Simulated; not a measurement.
# Stack of 1T-HfS2 under WGe2P4, shifted by two thirds of the diagonal in a perpendicular field

What dipole does a perpendicular field induce in the stack of 1T-HfS2 under WGe2P4, shifted by two thirds of the diagonal, and does the gap follow? A positive field points along +c.

Method: plane-wave DFT, PBE-D3(BJ), built-in PAW, in the first sound run; inputs show where later runs differ.

### 1. Set-up

The cell holds 10 atoms: 2 S, 1 Hf, 4 P, 2 Ge and 1 W. Its edges and angles: a = 3.610 Å, b = 3.610 Å, c = 61.160 Å, α = 90.0°, β = 90.0°, γ = 120.0°. Regions: layer 1: 1T-HfS2, 3 atoms (2 S and 1 Hf); layer 2: WGe2P4, 7 atoms (4 P, 2 Ge and 1 W). Vacuum lies along c.

### 2. Relaxation

The starting cell is a guess, so the in-plane lattice and the atoms are relaxed first, with the slab cut off from its images along the normal.

File input.yaml:

```yaml
crystal:
  lattice:
    - [3.61, 0.0, 0.0]
    - [-1.805, 3.1263517077, 0.0]
    - [0.0, 0.0, 61.1603754876]
  atoms:
    - { symbol: S, position: [0.6666666667, 0.3333333333, 0.3768780001] }
    - { symbol: Hf, position: [0.0, 0.0, 0.4031381331] }
    - { symbol: S, position: [0.3333333333, 0.6666666667, 0.4293982661] }
    - { symbol: P, position: [0.6666666667, 0.3333333333, 0.4800846783] }
    - { symbol: Ge, position: [0.0, 0.0, 0.4924058793] }
    - { symbol: P, position: [0.0, 0.0, 0.5283768816] }
    - { symbol: W, position: [0.6666666667, 0.3333333333, 0.5516033391] }
    - { symbol: P, position: [0.0, 0.0, 0.5748297966] }
    - { symbol: Ge, position: [0.0, 0.0, 0.6108007988] }
    - { symbol: P, position: [0.6666666667, 0.3333333333, 0.6231219999] }
  periodic: [true, true, false]
kpoints:
  mp_grid: { grid: [12, 12, 1] }
hamiltonian:
  xc: pbe
  dispersion: d3bj
scf:
  occupations: { method: fermi_dirac, width: 0.05 }
  convergence: { dr2_threshold: 1.0e-09 }
relax:
  f_tol: 0.004
  max_steps: 90
  cell: {}
output:
  write_potential: true
  write_density: true
  volumetric_format: npy
```

The run is started by

```console
$ dft run input.yaml --threads 4 --pin off --max-ram 12288MiB --backend cpu --events-out ev --progress --plain --runs-dir out
```

Numbers of over 12 decimals in the logs are rounded to 6 here.

The log of the run:

```text
Warning: relax.cell: scf.convergence.dr2_threshold = 1e-9 eV is looser than the 1.59229984263e-10 eV advised for a relaxation that steers and ends on the stress (1e-10 eV for each atom of the cell: 10, times the square of relax.cell.stress_2d_tol = 0.05 N/m over 25.1 Å (the atoms' height at the walk's start and 5 Å past either face), 1.995e-2 GPa, over a crystal's default 0.05). What an SCF threshold leaves in a stress goes as its square root, and in the free energy as the threshold itself, and one threshold admits the most on a small cell: [figures from the program's tests cut] Set scf.convergence.dr2_threshold to 1.59229984263e-10 eV or tighter. [rest of the remark cut]
Engine: dft, aarch64-unknown-linux-gnu
Pseudopotentials: kind: paw
Pseudopotential: S, paw, valence charge 6, recommended cutoff 420 eV (normal), S.paw
Pseudopotential: Hf, paw, valence charge 26, recommended cutoff 420 eV (normal), Hf.paw
Pseudopotential: P, paw, valence charge 5, recommended cutoff 420 eV (normal), P.paw
Pseudopotential: Ge, paw, valence charge 14, recommended cutoff 420 eV (normal), Ge.paw
Pseudopotential: W, paw, valence charge 14, recommended cutoff 420 eV (normal), W.paw
Functional definition: PBE
  parameter kappa = 0.804
  parameter beta = 0.066725
  exchange = pbe_x(kappa = kappa, mu = beta*pi^2/3)
  correlation = pbe_c(beta = beta)
Crystal: 10 atoms, lattice volume = 690.264 Å³
Basis set: ecut = 420 eV, 13321 PW (Γ), exchange–correlation on 50×50×864 points (8 copies of the dense FFT grid, shifted against one another)
Bands: 60, of which v1, the nominal top of the filled ones, is band 50 counted from 1 (49 counted from 0)
Symmetry: 6 space group operations
Space group: P3m1 (ITA 156), of the structure as read, at distance tolerance 8.8e-5 Å
k-points: 19 of 144 (time reversal used)
Non-local potential: S, projectors of the file, l = 0: 2, l = 1: 2, l = 2: 2
Non-local potential: Hf, projectors of the file, l = 0: 3, l = 1: 2, l = 2: 2, l = 3: 3
Non-local potential: P, projectors of the file, l = 0: 2, l = 1: 2, l = 2: 2
Non-local potential: Ge, projectors of the file, l = 0: 2, l = 1: 2, l = 2: 3, l = 3: 1
Non-local potential: W, projectors of the file, l = 0: 3, l = 1: 2, l = 2: 2, l = 3: 1
PAW form: soft (Blöchl's): semilocal exchange-correlation on the pseudo side does not see the compensation charge
PAW one-centre angular grid: S, 110 points (default); XC on 64 Gauss nodes
PAW one-centre angular grid: Hf, 590 points (default); XC on 64 Gauss nodes
PAW one-centre angular grid: P, 110 points (default); XC on 64 Gauss nodes
PAW one-centre angular grid: Ge, 590 points (default); XC on 64 Gauss nodes
PAW one-centre angular grid: W, 590 points (default); XC on 64 Gauss nodes
Initial density: superposition of atomic densities (neutral atoms: chi_scale 0, normalization atom), corrected by the library's trained network
Initial wavefunctions: pseudopotential atomic-orbital guess
Functional: x = pbe(κ = 0.804, μ = 0.219515), c = pbe(β = 0.066725)
SCF iter   1: F=—  HF=-39530.439943 eV  |F-HF|=—  |Δ(HF+E_count)|=         —  Δρ=3.12e-3  dr2=1.04e0  ethr=1.77e-3  ⟨swp⟩=14.2  Hψ=7348  notcnv=0  defer=10
preconditioner: auto → LDOS  [metal: Δε(μ)=0.081 eV  Ē_g=9.394 eV  σ=0.050 eV  W_gap=0.38  n_scr=38 (ndim 8)  ℏωp=11.3 eV  f_vac=0.695  D(μ)=0.32/eV (n_scr^D=4)  β→1.0]
SCF iter   2: F=—  HF=-39533.543333 eV  |F-HF|=—  |Δ(HF+E_count)|=    3.10e0  Δρ=2.20e-2  dr2=1.08e2  ethr=1.04e-3  ⟨swp⟩=9.7  Hψ=3157  notcnv=0  defer=55  recentre
SCF iter   3: F=—  HF=-39530.404607 eV  |F-HF|=—  |Δ(HF+E_count)|=    3.14e0  Δρ=2.16e-3  dr2=6.35e-1  ethr=1.04e-3  ⟨swp⟩=6.7  Hψ=2701  notcnv=0  defer=34
SCF iter   4: F=—  HF=-39530.372650 eV  |F-HF|=—  |Δ(HF+E_count)|=   3.20e-2  Δρ=1.48e-3  dr2=2.74e-1  ethr=6.35e-4  ⟨swp⟩=3.3  Hψ=1782  notcnv=0  defer=35
SCF iter   5: F=—  HF=-39530.346638 eV  |F-HF|=—  |Δ(HF+E_count)|=   2.60e-2  Δρ=8.77e-4  dr2=1.06e-1  ethr=2.74e-4  ⟨swp⟩=4.7  Hψ=2035  notcnv=0  defer=43
SCF iter   6: F=—  HF=-39530.342089 eV  |F-HF|=—  |Δ(HF+E_count)|=   4.55e-3  Δρ=6.98e-4  dr2=3.68e-2  ethr=1.06e-4  ⟨swp⟩=3.3  Hψ=1678  notcnv=0  defer=42
SCF iter   7: F=—  HF=-39530.339765 eV  |F-HF|=—  |Δ(HF+E_count)|=   2.32e-3  Δρ=2.77e-4  dr2=1.37e-2  ethr=3.68e-5  ⟨swp⟩=2.3  Hψ=1443  notcnv=0  defer=42
SCF iter   8: F=—  HF=-39530.339223 eV  |F-HF|=—  |Δ(HF+E_count)|=   5.42e-4  Δρ=1.61e-4  dr2=4.32e-3  ethr=1.37e-5  ⟨swp⟩=1.8  Hψ=1209  notcnv=0  defer=42
SCF iter   9: F=—  HF=-39530.338965 eV  |F-HF|=—  |Δ(HF+E_count)|=   2.58e-4  Δρ=7.83e-5  dr2=1.58e-3  ethr=4.32e-6  ⟨swp⟩=2.6  Hψ=1387  notcnv=0  defer=42
SCF iter  10: F=—  HF=-39530.338901 eV  |F-HF|=—  |Δ(HF+E_count)|=   6.41e-5  Δρ=6.71e-5  dr2=5.11e-4  ethr=1.58e-6  ⟨swp⟩=2.9  Hψ=1592  notcnv=0  defer=42
SCF iter  11: F=—  HF=-39530.338880 eV  |F-HF|=—  |Δ(HF+E_count)|=   2.08e-5  Δρ=2.19e-5  dr2=1.27e-5  ethr=5.11e-7  ⟨swp⟩=2.5  Hψ=1485  notcnv=0  defer=41
SCF iter  12: F=—  HF=-39530.338837 eV  |F-HF|=—  |Δ(HF+E_count)|=   4.33e-5  Δρ=1.54e-5  dr2=1.47e-5  ethr=1.27e-8  ⟨swp⟩=3.3  Hψ=2377  notcnv=0  defer=41
SCF iter  13: F=—  HF=-39530.338835 eV  |F-HF|=—  |Δ(HF+E_count)|=   2.12e-6  Δρ=5.20e-6  dr2=1.25e-6  ethr=1.27e-8  ⟨swp⟩=2.5  Hψ=1623  notcnv=0  defer=41
SCF iter  14: F=—  HF=-39530.339088 eV  |F-HF|=—  |Δ(HF+E_count)|=   2.53e-4  Δρ=1.99e-6  dr2=7.04e-8  ethr=1.25e-9  ⟨swp⟩=3.1  Hψ=2125  notcnv=0  defer=42
SCF iter  15: F=—  HF=-39530.339088 eV  |F-HF|=—  |Δ(HF+E_count)|=   1.00e-9  Δρ=7.44e-7  dr2=8.10e-9  ethr=7.04e-11  ⟨swp⟩=3.4  Hψ=2513  notcnv=0  defer=42
SCF iter  16: F=—  HF=-39530.339088 eV  |F-HF|=—  |Δ(HF+E_count)|=   2.47e-9  Δρ=2.85e-7  dr2=1.50e-9  ethr=8.10e-12  ⟨swp⟩=3.3  Hψ=2396  notcnv=0  defer=42
SCF iter  17: F=-39530.339088 eV  HF=-39530.339088 eV  |F-HF|=1.75e-9  |Δ(HF+E_count)|=  8.15e-10  Δρ=1.36e-7  dr2=2.21e-10  ethr=1.00e-12  ⟨swp⟩=12.6  Hψ=9240  notcnv=0
SCF 1 converged in 17 iterations: F = -39530.339088 eV  dr2 = 2.21e-10
  greatest PAW one-centre occupation: 1.000 electrons in one spin orbital (limit 2), on the W atom at site 6 (counted from 0), in its partial waves of l = 0
relax step   1: F+E_penalty+E_count = -39530.33908799 eV  Δ(F+E_penalty+E_count) = +0.000e0 eV  max|allowed force component| = 2.905e0 eV/Å  Δτ_max = 0.0000 Å  P = -4.688 N/m  Ω = 690.264 Å³  fix = [c, alpha, beta]  reactions: c -0.000 N/m  (17 SCF iters, accepted)
Crystal: 10 atoms, lattice volume = 676.171 Å³
Basis set: ecut = 420 eV, 13015 PW (Γ), exchange–correlation on 50×50×864 points (8 copies of the dense FFT grid, shifted against one another)
[...]
relax step   4: F+E_penalty+E_count = -39531.93864487 eV  Δ(F+E_penalty+E_count) = -1.673e-2 eV  max|allowed force component| = 1.034e-1 eV/Å  Δτ_max = 0.0535 Å  P = -0.427 N/m  Ω = 660.437 Å³  energy of the carried Pulay correction = +1.570e-3 eV  fix = [c, alpha, beta]  reactions: c -0.000 N/m  (12 SCF iters, accepted)
[...]
relax step   5: F+E_penalty+E_count = -39531.93943489 eV  Δ(F+E_penalty+E_count) = -7.900e-4 eV  max|allowed force component| = 2.492e-2 eV/Å  Δτ_max = 0.0139 Å  P = -0.002 N/m  Ω = 659.292 Å³  energy of the carried Pulay correction = +1.632e-3 eV  fix = [c, alpha, beta]  reactions: c -0.000 N/m  (11 SCF iters, accepted)
[...]
relax step   6: F+E_penalty+E_count = -39531.93946521 eV  Δ(F+E_penalty+E_count) = -3.032e-5 eV  max|allowed force component| = 6.976e-3 eV/Å  Δτ_max = 0.0115 Å  P = +0.041 N/m  Ω = 659.322 Å³  energy of the carried Pulay correction = +1.631e-3 eV  fix = [c, alpha, beta]  reactions: c +0.000 N/m  (11 SCF iters, accepted)
[...]
relax step   7: F+E_penalty+E_count = -39531.93948100 eV  Δ(F+E_penalty+E_count) = -1.579e-5 eV  max|allowed force component| = 1.048e-3 eV/Å  Δτ_max = 0.0041 Å  P = +0.006 N/m  Ω = 659.413 Å³  energy of the carried Pulay correction = +1.626e-3 eV  fix = [c, alpha, beta]  reactions: c +0.000 N/m  (10 SCF iters, accepted)
Basis set: ecut = 420 eV, 12823 PW (Γ), exchange–correlation on 48×48×864 points (8 copies of the dense FFT grid, shifted against one another)
Initial wavefunctions: pseudopotential atomic-orbital guess (no wavefunctions were taken with the density)
iter 1 solved again at ethr=9.20e-8 eV; its pass at ethr=3.10e-3 eV (dr2=9.20e-5 eV) is discarded
SCF iter   1: F=—  HF=-39531.937948 eV  |F-HF|=—  |Δ(HF+E_count)|=         —  Δρ=2.64e-5  dr2=6.29e-7  ethr=9.20e-8  ⟨swp⟩=6.7  Hψ=13475  notcnv=0
preconditioner: auto → LDOS  [metal: Δε(μ)=0.104 eV  Ē_g=9.579 eV  σ=0.050 eV  W_gap=0.48  n_scr=38 (ndim 8)  ℏωp=11.6 eV  f_vac=0.691  D(μ)=0.56/eV (n_scr^D=6)  β→1.0]
SCF iter   2: F=—  HF=-39531.938078 eV  |F-HF|=—  |Δ(HF+E_count)|=   1.29e-4  Δρ=1.56e-5  dr2=1.29e-6  ethr=6.29e-10  ⟨swp⟩=4.0  Hψ=3533  notcnv=0
SCF iter   3: F=—  HF=-39531.938075 eV  |F-HF|=—  |Δ(HF+E_count)|=   2.18e-6  Δρ=7.19e-6  dr2=6.33e-7  ethr=6.29e-10  ⟨swp⟩=3.4  Hψ=2583  notcnv=0
SCF iter   4: F=—  HF=-39531.938075 eV  |F-HF|=—  |Δ(HF+E_count)|=   2.28e-7  Δρ=1.95e-6  dr2=1.26e-7  ethr=6.29e-10  ⟨swp⟩=3.0  Hψ=2632  notcnv=0
SCF iter   5: F=—  HF=-39531.938075 eV  |F-HF|=—  |Δ(HF+E_count)|=   1.79e-8  Δρ=7.02e-7  dr2=2.36e-8  ethr=1.26e-10  ⟨swp⟩=3.0  Hψ=2076  notcnv=0
SCF iter   6: F=-39531.938075 eV  HF=-39531.938075 eV  |F-HF|=1.75e-10  |Δ(HF+E_count)|=   1.08e-9  Δρ=3.02e-7  dr2=6.95e-10  ethr=1.00e-12  ⟨swp⟩=17.2  Hψ=11989  notcnv=0
SCF 8 converged in 6 iterations: F = -39531.938075 eV  dr2 = 6.95e-10
relax step   8: F+E_penalty+E_count = -39531.93807512 eV  Δ(F+E_penalty+E_count) = +1.406e-3 eV  max|allowed force component| = 1.060e-3 eV/Å  Δτ_max = 0.0000 Å  P = -0.004 N/m  Ω = 659.413 Å³  fix = [c, alpha, beta]  reactions: c -0.000 N/m  stress off target by 4.38e-3 N/m on what of the cell is left free  SCF on the basis re-selected at this cell (its energy is not comparable with the rows above)  (6 SCF iters)
basis re-selected at this cell: Δ(F+E_penalty+E_count) = +1.406e-3 eV, ΔP = -0.010 N/m vs the last step (what re-selecting the basis moved, of the pressure what is left beyond the Pulay correction that the steps carried, after the strain that the cell walked since its last selection, with what the two solves' SCF thresholds leave and, on support functions, any second-order correction that the steps lacked; it is no measure of the basis error at this ecutwfc). The dense FFT grid was sized anew with the basis: this SCF ran on 24×24×432 points, the steps before it on 25×25×432, so part of this shift can come from that change (see relax.cell in the input reference). [rest of the remark cut]
WARN: The output density's exchange-correlation potential varies sharply where the density is thin. Do not read a vacuum level from v_tot or v_xc, or from such a field of the output density. On a cell that repeats whose density bears no net charge and no dipole along the vacuum's axis use v_es (v_loc + v_h of the components); under efield.dipole_correction with no amplitude use v_es + v_field, which holds any externa [...]
SCF converged after 6 iterations
Free energy (F): -39531.938075 eV
Harris-Foulkes:  -39531.938075 eV  (|F-HF|=1.75e-10)
Internal energy: -39531.933285 eV  (E = F + TS)
E sigma→0 (E₀):  -39531.935680 eV
Entropy (-TS):   -0.004790 eV (-0.479 meV/atom)
Fermi energy:    -5.279306 eV
--- Per-component energies (eV) ---
  E_band       = -2164.752664
  E_kinetic    = 1592.312402
  E_local      = -802643.506181  (includes V_loc(G=0)·N_el)
  E_nonlocal   = -210.500223
  E_hartree    = 399760.290866
  E_xc         = -1159.223186
  E_vxc        = -1053.377348  (∫ρ·V_xc dr)
  E_paw        = -23009.597391  (= ΣΔE_a)
  E_vpaw       = 629.745157  (= ΣTr[D̂ρ^β])
  E_aug_tail   = 0.000574  (compensation charges beyond the density's cutoff)
  E_ewald      = 386141.727010
  E_disp       = -3.437155  (pairwise vdW)
  E_smearing   = -0.004790  (= −TS)
  E_closure    = -0.000000  (closes the sum)
  Σ components = -39531.938075   (vs F -39531.938075, Δ=0.00e0)
--- Forces (eV/Å), atoms counted from 1 ---
  atom   1  S     -0.00000000     0.00000000    -0.00038243
  atom   2  Hf     0.00000000     0.00000000    -0.00105977
  atom   3  S      0.00000000    -0.00000000     0.00024529
  atom   4  P      0.00000000    -0.00000000    -0.00041573
  atom   5  Ge    -0.00000000    -0.00000000     0.00052810
  atom   6  P      0.00000000    -0.00000000     0.00035172
  atom   7  W     -0.00000000    -0.00000000     0.00006808
  atom   8  P      0.00000000    -0.00000000     0.00000485
  atom   9  Ge    -0.00000000     0.00000000    -0.00033645
  atom  10  P      0.00000000    -0.00000000     0.00100040
  max |Σ_I F_I| component: 4.04e-6 eV/Å
--- 2D stress c σ (N/m, compression-positive) ---
       -0.004377      -0.000000      -0.000000
       -0.000000      -0.004377      -0.000000
       -0.000000      -0.000000      -0.000000
  P = ½ c Tr σ = -0.0044 N/m
--- Band table (eV; the first three rows and the last of 19) ---
  k-point 0: bands = [... 46 lower, -5.9604, -5.9108, -5.9108, -5.3255, -4.0382, -4.0382, -3.4870, -2.6685, ... 6 higher]
  k-point 1: bands = [... 46 lower, -6.1541, -6.0991, -6.0462, -5.3681, -4.0421, -3.7701, -3.3307, -2.8716, ... 6 higher]
  k-point 2: bands = [... 46 lower, -6.5871, -6.5209, -6.1485, -5.6372, -4.2869, -3.2518, -3.2284, -3.2103, ... 6 higher]
  k-point 18: bands = [... 46 lower, -8.0564, -7.1148, -6.4514, -5.5283, -4.8747, -4.1670, -3.4367, -3.1299, ... 6 higher]
  the weakly bound empty levels are not read free of the cell's end (no_gap_told)
--- Relaxed structure (7 steps of the walk, 7 accepted, 1 SCFs on fresh bases) ---
  F+E_penalty+E_count = -39531.93807512 eV   max|allowed force component| = 1.060e-3 eV/Å   (the final SCF, on the basis selected at the relaxed cell)
  cell:  # Å, volume = 659.4126 Å³
    - [3.528403, 0.0, 0]
    - [-1.764202, 3.055687, 0]
    - [0, 0, 61.1603754876]
  atoms:
    - { symbol: S, position: [0.666667, 0.333333, 0.378653] }
    - { symbol: Hf, position: [-2.2229327596020547e-17, -7.45122102871422e-18, 0.403069] }
    - { symbol: S, position: [0.333333, 0.666667, 0.427580] }
    - { symbol: P, position: [0.666667, 0.333333, 0.473179] }
    - { symbol: Ge, position: [-2.271723977594519e-17, -8.427045388563501e-18, 0.490989] }
    - { symbol: P, position: [-2.198091364624686e-17, -6.954393129166844e-18, 0.528994] }
    - { symbol: W, position: [0.666667, 0.333333, 0.551611] }
    - { symbol: P, position: [-2.242680764413944e-17, -7.846181124951998e-18, 0.574216] }
    - { symbol: Ge, position: [-2.1694148369553216e-17, -6.380862575779555e-18, 0.612211] }
    - { symbol: P, position: [0.666667, 0.333333, 0.630135] }
```

It took 3.7 min on 4 threads of Arm Neoverse V2, shared host; peak memory 1.6 GiB; 15 min of CPU time.

Relaxation path:

```csv
step,energy less that of the first step (eV),largest force component (eV/Å),volume (Å³)
1,0.0000,2.9054,690.26
2,-1.3445,1.0397,676.17
3,-1.5828,0.3402,660.96
4,-1.5996,0.1034,660.44
5,-1.6003,0.0249,659.29
6,-1.6004,0.0070,659.32
7,-1.6004,0.0010,659.41
8*,-1.5990,0.0011,659.41
```

Relaxation steps marked * repeat the geometry before them on a plane-wave basis chosen anew for their cell, so energy and pressure can jump there.

The run keeps the 6 symmetry operations that it works with, so distortions that break them were not tested.

```csv
cell as run,before,after,change
a (Å),3.610,3.528,-2.3 %
b (Å),3.610,3.528,-2.3 %
```

The atoms that moved most (Å, along periodic axes as changes of fractional coordinates times the final cell, across vacuum about the mean position):

```csv
atom,dx,dy,dz,length
P10,0.000,0.000,0.429,0.429
P4,0.000,0.000,-0.422,0.422
S3,0.000,0.000,-0.111,0.111
S1,0.000,0.000,0.109,0.109
Ge5,0.000,0.000,-0.087,0.087
Ge9,0.000,0.000,0.086,0.086
P6,0.000,0.000,0.038,0.038
P8,0.000,0.000,-0.038,0.038
```

Numbers from this step:

```yaml
energy_at_zero_smearing: -39531.9357 eV
```

The lattice constant a goes from 3.610 to 3.528 Å.

[end of part 1 of 4]

[Logs are printed without paths, hosts, clocks, repeated set-up lines and the standing remarks that a program may print on its own settings, such as how far it seeks lower states.]

[Hosts, paths, dates, database ids (printed as entryN), source tags and the programs' standing remarks are cut or masked in the printed files.]

[Maps of the electrostatic potential energy from the program leave out the sawtooth potential of an applied field or a dipole correction, so their vacuum need not be flat; planar profiles and work functions include it.]
